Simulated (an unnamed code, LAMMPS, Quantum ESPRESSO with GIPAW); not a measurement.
# Melt-quench, DFT and GIPAW on a model amorphous boron-doped silica, part 2 of 4

LAMMPS, the unnamed code and Quantum ESPRESSO with GIPAW; PBE.

So far: Making the glass; DFT relaxation.

## Step 3: Field gradients

Nuclei with spin above ½ feel the field gradient, which sets the width and offset of their lines. It is a ground-state property, so one SCF run gives it.

This step: DFT, PBE, plane waves, PAW, scalar-relativistic, field gradients; PAW set soft_1, on the relaxed atoms.

Input file input.yaml:

```yaml
crystal:
  lattice:
    - [8.91819157, -0.07203449, 0.23670287]
    - [-0.07203449, 8.79322868, -0.22932837]
    - [0.23670287, -0.22932837, 8.31887571]
  atoms:
    - { symbol: Si, position: [0.86422299, 0.05118521, 0.01163259] }
    - { symbol: Si, position: [0.81898797, 0.52236505, 0.98529512] }
[... 36 atom lines left out ...]
    - { symbol: O, position: [0.2596514, 0.52942981, 0.57200116] }
    - { symbol: O, position: [0.71712514, 0.15807375, 0.03949657] }
    - { symbol: O, position: [0.02521879, 0.13818257, 0.97746063] }
    - { symbol: O, position: [0.25036854, 0.32432885, 0.92513255] }
    - { symbol: O, position: [0.61918246, 0.21966455, 0.3343542] }
    - { symbol: O, position: [0.22350244, 0.66584244, 0.87117809] }
  symmetry: { detect: false }
kpoints:
  mp_grid: { grid: [2, 2, 2] }
scf:
  occupations: { method: fixed }
hamiltonian:
  xc: pbe
  pseudopotentials: { kind: paw, frozen_core: stored, paw: { folder: soft_1 } }
output:
  forces: true
  stress: true
  efg: { quadrupole_moments_barn: { B: 0.04059, O: -0.02558 } }
  write_density: true
  write_potential: true
  elf: true
  volumetric_format: npy
```

The run is started by

```sh
dft run input.yaml --threads 4 --pin off --max-ram 16384MiB --backend cpu --events-out ev --progress --plain --runs-dir out
```

Output:

```text
[... set-up, SCF cycles and energies left out ...]
--- PAW observables at the nuclei: V_zz in 10²¹ V/m², potentials from the cell's mean, atoms counted from 1 ---
  atom   1  Si V_zz =    +0.920737   η = 0.7326   by run symmetry: not_imposed
            electrostatic potential = -1352.734404 V   contact ρ = none
  atom   2  Si V_zz =    +1.034070   η = 0.5462   by run symmetry: not_imposed
            electrostatic potential = -1352.413822 V   contact ρ = none
  atom   3  Si V_zz =    -1.313723   η = 0.8207   by run symmetry: not_imposed
            electrostatic potential = -1352.417721 V   contact ρ = none
  atom   4  Si V_zz =    -1.476646   η = 0.8596   by run symmetry: not_imposed
            electrostatic potential = -1352.967521 V   contact ρ = none
  atom   5  Si V_zz =    +1.116219   η = 0.3360   by run symmetry: not_imposed
            electrostatic potential = -1352.578567 V   contact ρ = none
  atom   6  Si V_zz =    +0.953703   η = 0.6987   by run symmetry: not_imposed
            electrostatic potential = -1352.928459 V   contact ρ = none
  atom   7  Si V_zz =    -1.311612   η = 0.7574   by run symmetry: not_imposed
            electrostatic potential = -1352.643137 V   contact ρ = none
  atom   8  Si V_zz =    +2.142852   η = 0.2650   by run symmetry: not_imposed
            electrostatic potential = -1352.333441 V   contact ρ = none
  atom   9  Si V_zz =    +1.572792   η = 0.4283   by run symmetry: not_imposed
            electrostatic potential = -1352.569221 V   contact ρ = none
  atom  10  Si V_zz =    +1.292681   η = 0.8949   by run symmetry: not_imposed
            electrostatic potential = -1352.478811 V   contact ρ = none
  atom  11  Si V_zz =    +0.524665   η = 0.9979   by run symmetry: not_imposed
            electrostatic potential = -1352.561876 V   contact ρ = none
  atom  12  Si V_zz =    +1.997690   η = 0.3662   by run symmetry: not_imposed
            electrostatic potential = -1352.639766 V   contact ρ = none
  atom  13  Si V_zz =    -0.777352   η = 0.8746   by run symmetry: not_imposed
            electrostatic potential = -1352.772463 V   contact ρ = none
  atom  14  B  V_zz =    +2.400370   η = 0.1190   by run symmetry: not_imposed   C_q = +2.3559 MHz
            electrostatic potential = -317.735887 V   contact ρ = none
  atom  15  B  V_zz =    +2.517276   η = 0.0827   by run symmetry: not_imposed   C_q = +2.4706 MHz
            electrostatic potential = -318.025868 V   contact ρ = none
  atom  16  O  V_zz =    +9.608231   η = 0.1964   by run symmetry: not_imposed   C_q = -5.9429 MHz
            electrostatic potential = -617.416512 V   contact ρ = none
  atom  17  O  V_zz =    +9.616852   η = 0.8198   by run symmetry: not_imposed   C_q = -5.9482 MHz
            electrostatic potential = -617.500644 V   contact ρ = none
  atom  18  O  V_zz =    +8.136437   η = 0.5134   by run symmetry: not_imposed   C_q = -5.0326 MHz
            electrostatic potential = -617.549460 V   contact ρ = none
  atom  19  O  V_zz =   +11.457006   η = 0.1989   by run symmetry: not_imposed   C_q = -7.0864 MHz
            electrostatic potential = -617.165174 V   contact ρ = none
  atom  20  O  V_zz =   +10.545073   η = 0.0637   by run symmetry: not_imposed   C_q = -6.5224 MHz
            electrostatic potential = -617.292085 V   contact ρ = none
  atom  21  O  V_zz =   +12.146181   η = 0.4090   by run symmetry: not_imposed   C_q = -7.5127 MHz
            electrostatic potential = -617.047898 V   contact ρ = none
  atom  22  O  V_zz =    +9.485221   η = 0.3001   by run symmetry: not_imposed   C_q = -5.8668 MHz
            electrostatic potential = -617.492517 V   contact ρ = none
  atom  23  O  V_zz =   +10.397039   η = 0.1608   by run symmetry: not_imposed   C_q = -6.4308 MHz
            electrostatic potential = -617.261005 V   contact ρ = none
  atom  24  O  V_zz =    +8.580205   η = 0.5214   by run symmetry: not_imposed   C_q = -5.3070 MHz
            electrostatic potential = -617.402245 V   contact ρ = none
  atom  25  O  V_zz =   +10.041139   η = 0.1524   by run symmetry: not_imposed   C_q = -6.2107 MHz
[...]
atom  26  O  V_zz =    +9.645082   η = 0.2233   by run symmetry: not_imposed   C_q = -5.9657 MHz
[...]
atom  27  O  V_zz =    +8.884801   η = 0.4239   by run symmetry: not_imposed   C_q = -5.4954 MHz
[...]
atom  28  O  V_zz =   +10.757133   η = 0.4903   by run symmetry: not_imposed   C_q = -6.6535 MHz
[...]
atom  29  O  V_zz =   +10.417350   η = 0.1632   by run symmetry: not_imposed   C_q = -6.4434 MHz
[...]
atom  30  O  V_zz =   +11.212601   η = 0.0689   by run symmetry: not_imposed   C_q = -6.9352 MHz
[...]
atom  31  O  V_zz =   +10.226632   η = 0.3230   by run symmetry: not_imposed   C_q = -6.3254 MHz
[...]
atom  32  O  V_zz =    +9.527819   η = 0.3428   by run symmetry: not_imposed   C_q = -5.8932 MHz
[...]
atom  33  O  V_zz =    +9.025917   η = 0.4057   by run symmetry: not_imposed   C_q = -5.5827 MHz
[...]
atom  34  O  V_zz =    +9.772445   η = 0.1200   by run symmetry: not_imposed   C_q = -6.0445 MHz
[...]
atom  35  O  V_zz =   +11.234797   η = 0.1113   by run symmetry: not_imposed   C_q = -6.9490 MHz
[...]
atom  36  O  V_zz =   +10.009752   η = 0.2697   by run symmetry: not_imposed   C_q = -6.1912 MHz
[...]
atom  37  O  V_zz =   +10.454290   η = 0.1372   by run symmetry: not_imposed   C_q = -6.4662 MHz
            electrostatic potential = -617.196261 V   contact ρ = none
  atom  38  O  V_zz =    +9.769744   η = 0.2282   by run symmetry: not_imposed   C_q = -6.0428 MHz
            electrostatic potential = -617.372222 V   contact ρ = none
  atom  39  O  V_zz =   +11.307606   η = 0.4988   by run symmetry: not_imposed   C_q = -6.9940 MHz
            electrostatic potential = -617.179029 V   contact ρ = none
  atom  40  O  V_zz =   +10.647073   η = 0.2072   by run symmetry: not_imposed   C_q = -6.5854 MHz
            electrostatic potential = -617.333970 V   contact ρ = none
  atom  41  O  V_zz =   +10.585792   η = 0.0811   by run symmetry: not_imposed   C_q = -6.5475 MHz
            electrostatic potential = -617.153930 V   contact ρ = none
  atom  42  O  V_zz =   +10.612187   η = 0.6624   by run symmetry: not_imposed   C_q = -6.5639 MHz
            electrostatic potential = -617.238228 V   contact ρ = none
  atom  43  O  V_zz =   +10.856537   η = 0.0460   by run symmetry: not_imposed   C_q = -6.7150 MHz
            electrostatic potential = -617.245110 V   contact ρ = none
  atom  44  O  V_zz =   +10.546357   η = 0.0553   by run symmetry: not_imposed   C_q = -6.5232 MHz
            electrostatic potential = -617.356579 V   contact ρ = none
--- Band table (eV; the first three rows and the last of 8) ---
[...]
```

Elapsed: 26 s, on 4 threads of Intel Xeon Platinum 8259CL at 2.50GHz (Skylake/Cascade Lake), shared host; peak memory 2.4 GiB.

The largest coupling is 7.5 MHz, on O21 (bridging B-O-Si).

ELF in the ab plane at fractional z = 0.039, with atoms of Si and B and O within 0.2 Å of it. It is the smooth field of the valence electrons, not physical close to the nuclei.

Ten even steps from '0' (0.00) to '9' (0.84), each cell a mean:
```
0000000110000000000124552
0000000000000000000123442
0013310000001100000002221
0135531000000000000000110
0246531000000000122000000
0145531000000001466410000
1123321000000014788740012
6521111100000015789841257
9952212221000013577732589
7972246654200001234323897
6973378876200000012213895
9952378886200001357632799
8620136886211002689962378
4200013422555202688863124
0000134302898621467642000
0001367625999841233210000
1001367635999951221100000
6410145314899832577530014
9962012102687414899972138
9985100000243116975884269
9996200000000027986994279
9985100110000026999972258
6752001332000004677622225
2210001232000000222212332
```
Columns run along a (8.9 Å), rows up along b (8.8 Å). Atoms in or near the plane, at fractional coordinates: Si at (0.16, 0.64), B at (0.33, 0.39), O at (0.99, 0.57), O at (0.72, 0.16).

Electrostatic potential energy in the ab plane at fractional z = 0.039, with atoms of Si and B and O within 0.2 Å of it. With pseudopotentials it is smooth inside the atoms' cores, unlike the true potential.

Ten even steps from '_' (-34 eV) to '@' (9 eV), each cell a mean:
```
@@@@@@@@@@@@@@@@@@@@@@@@@@@@@@@@@@@@%%##++--==**%%
@@@@@@@@@@@@@@@@@@@@@@@@@@@@@@@@@@@@@@%%%%####%%@@
@@@@@@@@@@@@@@@@@@@@@@@@@@@@@@@@@@@@@@@@@@@@@@@@@@
@@@@@@@@@@@@@@@@@@@@@@@@@@@@@@@@@@@@@@@@@@@@@@@@@@
@@@@@@@@@@@@@@@@@@@@@@@@@@@@@@@@@@@@@@@@@@@@@@@@@@
@@%%%%####%%%%@@@@@@@@@@@@@@@@@@@@@@@@@@@@@@@@@@@@
@@%%**--::==##%%@@@@@@@@@@@@@@@@@@@@@@@@@@@@@@@@@@
%%**::__..__++%%@@@@@@@@@@@@@@@@@@@@%%%%%%%%@@@@@@
==++..--++__==%%@@@@@@@@@@@@@@@@@@@@%%######%%##==
__::::__....++%%@@@@@@@@@@@@@@@@@@%%##==::--**::__
__::++--::++**##%%@@@@@@@@@@@@@@@@%%**..____--..__
::**%%######****##%%@@@@@@@@@@@@@@%%++______--==..
@@@@@@@@@@%%##**++**%%@@@@@@@@@@@@%%**--..::++%%%%
@@@@@@@@@@%%**::__..**%%@@@@@@@@@@%%********##%%@@
@@@@@@@@@@%%++______++##%%@@@@%%%%%%%%%%%%%%%%@@@@
@@@@@@@@@@%%**::__..==::==##%%####%%%%@@@@@@@@@@@@
@@@@@@@@@@%%%%**++**==::--####****##%%@@@@@@@@@@@@
@@@@@@@@@@@@%%%%%%%%##++**%%##****##%%@@@@@@@@@@@@
%%@@@@@@@@@@@@@@@@@@@@@@@@@@%%##**::::++%%@@@@@@@@
==++%%@@%%%%@@@@@@@@@@@@@@@@@@%%==____..######%%##
::--##@@@@@@@@@@@@@@@@@@@@@@@@@@==____..==----++++
++**%%@@@@@@@@@@@@@@@@@@@@@@@@@@%%==--==..____::**
%%@@@@@@@@@@@@@@@@@@@@@@@@@@@@@@@@@@%%++__--::..**
%%@@@@@@@@@@@@@@@@@@@@@@@@@@@@@@@@@@%%**______::##
```
Columns run along a (8.9 Å; values clipped at the 3rd and 97th percentile), rows up along b (8.8 Å). Atoms in or near the plane, at fractional coordinates: Si at (0.16, 0.64), B at (0.33, 0.39), O at (0.99, 0.57), O at (0.72, 0.16).

## Step 4: The SCF step for GIPAW

gipaw.x reads the ground state of pw.x, so the SCF is repeated there with files that carry the core reconstruction and a tight threshold. One k-point at (¼, ¼, ¼) stands for the zone, which converges faster than Γ at the same cost.

A patched development version of Quantum ESPRESSO. The PAW files were made with ld1.x from the pslibrary 1.0.0 recipes, with GIPAW reconstruction switched on.

Input file scf.in:

```
&control
  calculation = 'scf'
  prefix = 'x'
  outdir = './tmp/'
  pseudo_dir = './'
/
&system
  ibrav = 0
  nat = 44
  ntyp = 3
  ecutwfc = 50
  ecutrho = 330
  nbnd = 116
  nosym = .true.
/
&electrons
  conv_thr = 1.0d-09
  mixing_beta = 0.7
  electron_maxstep = 100
/
ATOMIC_SPECIES
  Si 28.085 Si.pbe-n-kjpaw_psl.1.0.0-gipaw.UPF
  B 10.810 B.pbe-n-kjpaw_psl.1.0.0-gipaw.UPF
  O 15.999 O.pbe-n-kjpaw_psl.1.0.0-gipaw.UPF
CELL_PARAMETERS angstrom
  8.91819157 -0.07203449 0.23670287
  -0.07203449 8.79322868 -0.22932837
  0.23670287 -0.22932837 8.31887571
ATOMIC_POSITIONS crystal
  Si 0.86422299 0.05118521 0.01163259
  Si 0.81898797 0.52236505 0.98529512
  Si 0.15542504 0.63603064 0.05214827
  Si 0.88923728 0.67393149 0.54033358
  Si 0.04895008 0.17125007 0.51346855
  Si 0.70804257 0.80710924 0.81579932
  Si 0.20708599 0.68016387 0.67937500
  Si 0.62496821 0.28566412 0.15377030
  Si 0.52479059 0.22457567 0.50931230
  Si 0.00899053 0.88077247 0.27403177
  Si 0.41396637 0.94920218 0.72508768
  Si 0.17758509 0.16167748 0.86394725
  Si 0.79611558 0.36094821 0.63995799
  B 0.33001162 0.38639182 0.05136525
  B 0.24756628 0.38982215 0.49448684
  O 0.88271746 0.95303525 0.16871530
  O 0.11538890 0.32873393 0.43688529
  O 0.74043480 0.75126269 0.62846275
  O 0.49066886 0.06169231 0.59116850
  O 0.13886775 0.15756843 0.67621957
  O 0.45554059 0.31558016 0.09799455
  O 0.30503641 0.03198972 0.86813843
  O 0.72516007 0.67008426 0.93815818
  O 0.61558106 0.33282291 0.63819471
  O 0.53885532 0.87123103 0.82886668
  O 0.31641595 0.82063169 0.62440806
  O 0.83224997 0.93926261 0.85597754
  O 0.36955958 0.30043621 0.47143918
  O 0.14546324 0.79706837 0.16299728
  O 0.07108306 0.01803010 0.39571553
  O 0.72326897 0.44314766 0.13249977
  O 0.85227015 0.49302671 0.51967443
  O 0.87320120 0.20109640 0.56977100
  O 0.03118001 0.71134086 0.65226057
  O -0.01452894 0.56512806 0.04560439
  O 0.27660121 0.52094352 0.12657555
  O 0.84054091 0.40683464 0.82407175
  O 0.92220351 0.74535285 0.36797701
  O 0.25965140 0.52942981 0.57200116
  O 0.71712514 0.15807375 0.03949657
  O 0.02521879 0.13818257 0.97746063
  O 0.25036854 0.32432885 0.92513255
  O 0.61918246 0.21966455 0.33435420
  O 0.22350244 0.66584244 0.87117809
K_POINTS crystal
  1
  0.25 0.25 0.25 1
```

The run is started by

```sh
mpirun -np 4 pw.x -in scf.in > scf.out
```

Output:

```text
bravais-lattice index     =            0
     lattice parameter (alat)  =      16.8594  a.u.
     unit-cell volume          =    4395.6403 (a.u.)^3
     number of atoms/cell      =           44
     number of atomic types    =            3
     number of electrons       =       232.00
     number of Kohn-Sham states=          116
     kinetic-energy cutoff     =      50.0000  Ry
     charge density cutoff     =     330.0000  Ry
     scf convergence threshold =      1.0E-09
     mixing beta               =       0.7000
     number of iterations used =            8  plain     mixing
     Exchange-correlation= SLA-PW-PBX-PBC
                           (   1   4   3   4   0   0   0)
[...]
Si                4.00    28.08500     Si( 1.00)
     B                 3.00    10.81000     B ( 1.00)
     O                 6.00    15.99900     O ( 1.00)

     No symmetry found
[...]
number of k points=     1
[...]
Dense  grid:   444999 G-vectors     FFT dimensions: ( 100, 100,  96)

     Smooth grid:   209983 G-vectors     FFT dimensions: (  75,  75,  72)

     Check: negative core charge=   -0.000003

     Initial potential from superposition of free atoms

     starting charge     231.9921, renormalised to     232.0000
     Starting wfcs are  176 randomized atomic wfcs

     Self-consistent Calculation

     iteration #  1     ecut=    50.00 Ry     beta= 0.70
     Davidson diagonalization with overlap
     ethr =  1.00E-02,  avg # of iterations =  2.0

     negative rho (up, down):  2.673E-05 0.000E+00

     total energy              =   -1833.53360253 Ry
     estimated scf accuracy    <      13.81238207 Ry

     iteration #  2     ecut=    50.00 Ry     beta= 0.70
     Davidson diagonalization with overlap
     ethr =  5.95E-03,  avg # of iterations =  8.0

     negative rho (up, down):  1.856E-04 0.000E+00

     total energy              =   -1842.13238835 Ry
     estimated scf accuracy    <       4.83216645 Ry

     iteration #  3     ecut=    50.00 Ry     beta= 0.70
     Davidson diagonalization with overlap
     ethr =  2.08E-03,  avg # of iterations =  2.0

     negative rho (up, down):  1.787E-04 0.000E+00

     total energy              =   -1841.89385439 Ry
     estimated scf accuracy    <       1.46932493 Ry

     iteration #  4     ecut=    50.00 Ry     beta= 0.70
     Davidson diagonalization with overlap
     ethr =  6.33E-04,  avg # of iterations =  6.0

     negative rho (up, down):  2.134E-04 0.000E+00

     total energy              =   -1842.99410723 Ry
     estimated scf accuracy    <       0.23412584 Ry

     iteration #  5     ecut=    50.00 Ry     beta= 0.70
     Davidson diagonalization with overlap
     ethr =  1.01E-04,  avg # of iterations =  6.0

     negative rho (up, down):  1.485E-04 0.000E+00

     total energy              =   -1843.12172313 Ry
     estimated scf accuracy    <       0.01518754 Ry

     iteration #  6     ecut=    50.00 Ry     beta= 0.70
     Davidson diagonalization with overlap
     ethr =  6.55E-06,  avg # of iterations =  9.0

     negative rho (up, down):  1.103E-04 0.000E+00

     total energy              =   -1843.14068818 Ry
     estimated scf accuracy    <       0.09256418 Ry

[...]
total energy              =   -1843.15435178 Ry
[...]
iteration # 24     ecut=    50.00 Ry     beta= 0.70
     Davidson diagonalization with overlap
     ethr =  2.22E-12,  avg # of iterations = 20.0

     negative rho (up, down):  9.278E-05 0.000E+00

     total energy              =   -1843.15435175 Ry
     estimated scf accuracy    <       0.00000025 Ry

     iteration # 25     ecut=    50.00 Ry     beta= 0.70
     Davidson diagonalization with overlap
     ethr =  2.22E-12,  avg # of iterations = 13.0

     negative rho (up, down):  9.276E-05 0.000E+00

     total energy              =   -1843.15435177 Ry
     estimated scf accuracy    <       0.00000002 Ry

     iteration # 26     ecut=    50.00 Ry     beta= 0.70
     Davidson diagonalization with overlap
     ethr =  2.22E-12,  avg # of iterations =  9.0

     negative rho (up, down):  9.278E-05 0.000E+00

     End of self-consistent calculation
     [one-electron energies left out]

!    total energy              =   -1843.15435178 Ry
     total all-electron energy =    -12009.689018 Ry
     estimated scf accuracy    <          3.9E-10 Ry

     The total energy is the sum of the following terms:
     one-electron contribution =    -796.35412695 Ry
     hartree contribution      =     515.13378531 Ry
     xc contribution           =    -307.56495841 Ry
     ewald contribution        =    -503.99331730 Ry
     one-center paw contrib.   =    -750.37573444 Ry

     convergence has been achieved in  26 iterations
[...]
JOB DONE.
```

(Part 2 of 4 ends here.)

[Banner, clock, file and message-heading lines were taken out of the pw.x and gipaw.x logs.]

[Logs are printed without paths, hosts, clocks, repeated set-up lines and the standing remarks that a program may print on its own settings, such as how far it seeks lower states.]

[Hosts, paths, dates, database ids (printed as entryN), source tags and the programs' standing remarks are cut or masked in the printed files.]

[Where a shifted k mesh is named, it is that of the shielding runs; field gradients and relaxations by the unnamed code can have run on the unshifted mesh.]

[This study's Quantum ESPRESSO runs used a patched development version (8.0dev).]
